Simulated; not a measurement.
# Pulling apart: C2, between Cu (111) faces with pyramids, part 6 of 6

Aim: conductance and force as the electrodes are drawn apart.

DFT PBE, plane waves, PAW; relaxation of a junction, electrodes held but for their tips (the session's first sound run).

So far, conductance of the junction (G₀): step 3 (the open system, displacement 0 Å) 0.329; step 5 (displacement 0.3 Å) 0.355; step 7 (displacement 0.6 Å) 0.363; step 9 (displacement 0.9 Å) 0.352; step 11 (displacement 1.3 Å) 0.287.

### 14. Transmission, displacement 1.8 Å

This step: DFT PBE, plane waves, PAW; transmission of a junction between electrodes.

The transmission is computed for this geometry in the same way.

The input, input.yaml:

```yaml
crystal:
  lattice:
    - [7.7003928471, 0.0, 0.0]
    - [3.8501964236, 6.6687358247, 0.0]
    - [0.0, 0.0, 25.5706238876]
  atoms:
    - { symbol: Cu, position: [0.722222222, 0.722222222, -2.0e-10] }
    - { symbol: Cu, position: [0.722222222, 0.055555556, -2.0e-10] }
    - { symbol: Cu, position: [0.722222222, 0.388888889, -2.0e-10] }
    - { symbol: Cu, position: [0.055555556, 0.722222222, -2.0e-10] }
    - { symbol: Cu, position: [0.0555555557, 0.0555555557, -2.0e-10] }
    - { symbol: Cu, position: [0.0555555557, 0.3888888887, -2.0e-10] }
    - { symbol: Cu, position: [0.388888889, 0.722222222, -2.0e-10] }
    - { symbol: Cu, position: [0.3888888887, 0.0555555557, -2.0e-10] }
    - { symbol: Cu, position: [0.388888889, 0.388888889, -2.0e-10] }
    - { symbol: Cu, position: [0.8333333333, 0.8333333333, 0.0819605143] }
    - { symbol: Cu, position: [0.833333333, 0.166666667, 0.0819605143] }
    - { symbol: Cu, position: [0.833333333, 0.5, 0.0819605143] }
    - { symbol: Cu, position: [0.166666667, 0.833333333, 0.0819605143] }
    - { symbol: Cu, position: [0.1666666667, 0.1666666667, 0.0819605143] }
    - { symbol: Cu, position: [0.166666667, 0.5, 0.0819605143] }
    - { symbol: Cu, position: [0.5, 0.833333333, 0.0819605143] }
    - { symbol: Cu, position: [0.5, 0.166666667, 0.0819605143] }
    - { symbol: Cu, position: [0.5, 0.5, 0.0819605143] }
    - { symbol: Cu, position: [0.9444444443, 0.9444444443, 0.1639210278] }
    - { symbol: Cu, position: [0.944444444, 0.277777778, 0.1639210278] }
    - { symbol: Cu, position: [0.9444444443, 0.6111111113, 0.1639210278] }
    - { symbol: Cu, position: [0.277777778, 0.944444444, 0.1639210278] }
    - { symbol: Cu, position: [0.277777778, 0.277777778, 0.1639210278] }
    - { symbol: Cu, position: [0.277777778, 0.611111111, 0.1639210278] }
    - { symbol: Cu, position: [0.6111111113, 0.9444444443, 0.1639210278] }
    - { symbol: Cu, position: [0.611111111, 0.277777778, 0.1639210278] }
    - { symbol: Cu, position: [0.611111111, 0.611111111, 0.1639210278] }
    - { symbol: Cu, position: [0.3941238365, 0.3941238365, 0.2434508576] }
    - { symbol: Cu, position: [0.711752327, 0.3941238365, 0.2434508576] }
    - { symbol: Cu, position: [0.3941238365, 0.711752327, 0.2434508576] }
    - { symbol: Cu, position: [0.5, 0.5, 0.3615882623] }
    - { symbol: C, position: [0.5, 0.5, 0.4343379789] }
    - { symbol: C, position: [0.5, 0.5, 0.4837015067] }
    - { symbol: Cu, position: [0.5, 0.5, 0.5564512233] }
    - { symbol: Cu, position: [0.6058761635, 0.6058761635, 0.674588628] }
    - { symbol: Cu, position: [0.288247673, 0.6058761635, 0.674588628] }
    - { symbol: Cu, position: [0.6058761635, 0.288247673, 0.674588628] }
    - { symbol: Cu, position: [0.388888889, 0.388888889, 0.7541184578] }
    - { symbol: Cu, position: [0.388888889, 0.722222222, 0.7541184578] }
    - { symbol: Cu, position: [0.3888888887, 0.0555555557, 0.7541184578] }
    - { symbol: Cu, position: [0.722222222, 0.388888889, 0.7541184578] }
    - { symbol: Cu, position: [0.722222222, 0.722222222, 0.7541184578] }
    - { symbol: Cu, position: [0.722222222, 0.055555556, 0.7541184578] }
    - { symbol: Cu, position: [0.0555555557, 0.3888888887, 0.7541184578] }
    - { symbol: Cu, position: [0.055555556, 0.722222222, 0.7541184578] }
    - { symbol: Cu, position: [0.0555555557, 0.0555555557, 0.7541184578] }
    - { symbol: Cu, position: [0.5, 0.5, 0.8360789713] }
    - { symbol: Cu, position: [0.5, 0.833333333, 0.8360789713] }
    - { symbol: Cu, position: [0.5, 0.166666667, 0.8360789713] }
    - { symbol: Cu, position: [0.833333333, 0.5, 0.8360789713] }
    - { symbol: Cu, position: [0.8333333333, 0.8333333333, 0.8360789713] }
    - { symbol: Cu, position: [0.833333333, 0.166666667, 0.8360789713] }
    - { symbol: Cu, position: [0.166666667, 0.5, 0.8360789713] }
    - { symbol: Cu, position: [0.166666667, 0.833333333, 0.8360789713] }
    - { symbol: Cu, position: [0.1666666667, 0.1666666667, 0.8360789713] }
    - { symbol: Cu, position: [0.611111111, 0.611111111, 0.9180394858] }
    - { symbol: Cu, position: [0.6111111113, 0.9444444443, 0.9180394858] }
    - { symbol: Cu, position: [0.611111111, 0.277777778, 0.9180394858] }
    - { symbol: Cu, position: [0.9444444443, 0.6111111113, 0.9180394858] }
    - { symbol: Cu, position: [0.9444444443, 0.9444444443, 0.9180394858] }
    - { symbol: Cu, position: [0.944444444, 0.277777778, 0.9180394858] }
    - { symbol: Cu, position: [0.277777778, 0.611111111, 0.9180394858] }
    - { symbol: Cu, position: [0.277777778, 0.944444444, 0.9180394858] }
    - { symbol: Cu, position: [0.277777778, 0.277777778, 0.9180394858] }
kpoints:
  mp_grid: { grid: [4, 4, 1] }
scf:
  occupations: { method: fermi_dirac, width: 0.1 }
hamiltonian:
  xc: pbe
output:
  transmission:
    leads: [[55, 0]]
    e_range: [-0.42, 0.42]
    de: 0.035
    kmesh: [4, 4]
  write_potential: true
  write_density: true
  volumetric_format: npy
```

Launch:

```console
dft run input.yaml --threads 16 --pin off --max-ram 61440MiB --backend cuda --events-out ev --progress --plain --runs-dir out --max-vram 78GiB
```

Numbers of over 12 decimals in the logs are rounded to 6 here.

Output:

```text
[...]
Crystal: 64 atoms, lattice volume = 1313.100 Å³
Basis set: ecut = 420 eV, 25591 PW (Γ)
Bands: 712, of which v1, the nominal top of the filled ones, is band 593 counted from 1 (592 counted from 0)
Symmetry: 12 space group operations
[...]
k-points: 4 of 16
[...]
transmission: 128 of 128 steps passed
[...]
SCF converged after 15 iterations
[...]
--- Transmission ---
  basis      : 451 plane waves across, 32 finite elements along
  points     : 4, standing for a mesh of 4 x 4
  on the GPU : 4 of these points
[...]
filled         : 15.4 meV over the level at which it is neutral
    channels       : 7.312500e0 a spin
[...]
junction   : crystal 0 to crystal 0, -0.35 to 23.12 Å
    transmission   : 1.575762e-1 a spin
[...]
resistance     : 3.8601e-2 Ω µm² beyond half of each lead's own
```

It took 37 s on 1 × NVIDIA GB200 with 16 threads of Arm Neoverse V2, shared host; peak memory 4.9 GiB; 3.9 min of CPU time.

The transmission, one spin by energy, zero at the Fermi level:

| energy (eV) | transmission, one spin |
| --- | --- |
| -0.420 | 0.117 |
| -0.385 | 0.113 |
| -0.350 | 0.129 |
| -0.315 | 0.221 |
| -0.280 | 1.02 |
| -0.245 | 0.702 |
| -0.210 | 0.217 |
| -0.175 | 0.145 |
| -0.140 | 0.124 |
| -0.105 | 0.118 |
| -0.070 | 0.122 |
| -0.035 | 0.134 |
| 0.000 | 0.158 |
| 0.035 | 0.197 |
| 0.070 | 0.242 |
| 0.105 | 0.272 |
| 0.140 | 0.278 |
| 0.175 | 0.263 |
| 0.210 | 0.236 |
| 0.245 | 0.204 |
| 0.315 | 0.149 |
| 0.350 | 0.129 |
| 0.385 | 0.113 |
| 0.420 | 0.101 |

The conductance is 0.168 G₀. The conductance is 0.58 times that of the last run that gave one. The lead's Hamiltonian steps by 32.2 meV, which the program calls too much for a lead. The largest term of the program's error estimate is 86 %, from the k-mesh.

### 15. The series together

Times are for 1 × NVIDIA GB200 with 16 threads of Arm Neoverse V2, shared host. The series side by side:

| no. | displacement (Å) | conductance at 300 K (G₀) | time | memory (GiB) |
| --- | --- | --- | --- | --- |
| 1 | 0 | 0.3290 | 38 s | 4.9 |
| 2 | 0.3 | 0.3552 | 31 s | 5.1 |
| 3 | 0.6 | 0.3628 | 40 s | 4.9 |
| 4 | 0.9 | 0.3515 | 48 s | 5.0 |
| 5 | 1.3 | 0.2871 | 37 s | 5.0 |
| 6 | 1.8 | 0.1678 | 37 s | 4.9 |

The runs together. Table of transmission by energy, zero at the Fermi level:

```
energy (eV)      0    0.3    0.6    0.9     1.3    1.8
     -0.420   1.53   1.66  0.637  0.365   0.228  0.117
     -0.385  0.902   2.03   1.21  0.513   0.246  0.113
     -0.350  0.606   1.13   2.15   1.03   0.347  0.129
     -0.315  0.458  0.676   1.24   2.13   0.800  0.221
     -0.280  0.375  0.478  0.669   1.07    2.08   1.02
     -0.245  0.321  0.374  0.445  0.541   0.709  0.702
     -0.210  0.292  0.323  0.352  0.373   0.363  0.217
     -0.175  0.263  0.280  0.289  0.287   0.252  0.145
     -0.140  0.239  0.247  0.246  0.236   0.200  0.124
     -0.105  0.237  0.242  0.238  0.224   0.183  0.118
     -0.070  0.258  0.268  0.265  0.248   0.195  0.122
     -0.035  0.293  0.316  0.321  0.305   0.232  0.134
      0.000  0.334  0.366  0.378  0.367   0.290  0.158
      0.035  0.368  0.400  0.410  0.402   0.344  0.197
      0.070  0.384  0.405  0.406  0.398   0.361  0.242
      0.105  0.375  0.385  0.384  0.371   0.349  0.272
      0.140  0.355  0.351  0.338  0.322   0.311  0.278
      0.175  0.327  0.312  0.291  0.273   0.267  0.263
      0.210  0.295  0.273  0.248  0.228   0.223  0.236
      0.245  0.264  0.237  0.211  0.192   0.185  0.204
      0.280  0.236  0.207  0.182  0.164   0.157  0.175
      0.315  0.212  0.183  0.160  0.142   0.134  0.149
      0.350  0.193  0.165  0.143  0.127   0.119  0.129
      0.385  0.174  0.149  0.129  0.115   0.106  0.113
      0.420  0.161  0.137  0.119  0.106  0.0971  0.101
```

### 16. Outcome

| Property | Result |
| --- | --- |
| conductance at 0 Å | 0.329 G₀ |
| conductance at 0.3 Å | 0.355 G₀ |
| conductance at 0.6 Å | 0.363 G₀ |
| conductance at 0.9 Å | 0.352 G₀ |
| conductance at 1.3 Å | 0.287 G₀ |
| conductance at 1.8 Å | 0.168 G₀ |
| largest mean force between two steps, from the relaxed energies | 2.37 nN |

What this shows: Along the trace the conductance goes from 0.329 G₀ to 0.168 G₀, with a maximum of 0.363 G₀ on the way. The mean force, from the relaxations' energies at zero smearing, peaks at 2.37 nN between 0.9 and 1.3 Å, and it has not fallen to half of that by the last step, so the contact still bears load. From the first step to the last, the distance that grows most is that between a tip atom and the electrode behind it, from 2.55 to 3.33 Å. Only 10 atoms are free, and every relaxation keeps 12 symmetry operations or more, which bars some slips and sideways moves. On the relaxations' thin mesh such forces are good to some tenths of a nN. Each step is relaxed from the one before without thermal motion; a real trace also samples thermal rearrangements. Transport is coherent and elastic here: the atoms are frozen, so scattering by vibrations plays no part. In 6 runs the program finds the step of the lead's Hamiltonian too large, so longer leads may change the transmission. One term of the program's error estimate for a conductance, of a junction or of the perfect wire, reaches 86 % in this session.

[Logs are printed without paths, hosts, clocks, repeated set-up lines and the standing remarks that a program may print on its own settings, such as how far it seeks lower states.]

[Hosts, paths, dates, database ids (printed as entryN), source tags and the programs' standing remarks are cut or masked in the printed files.]
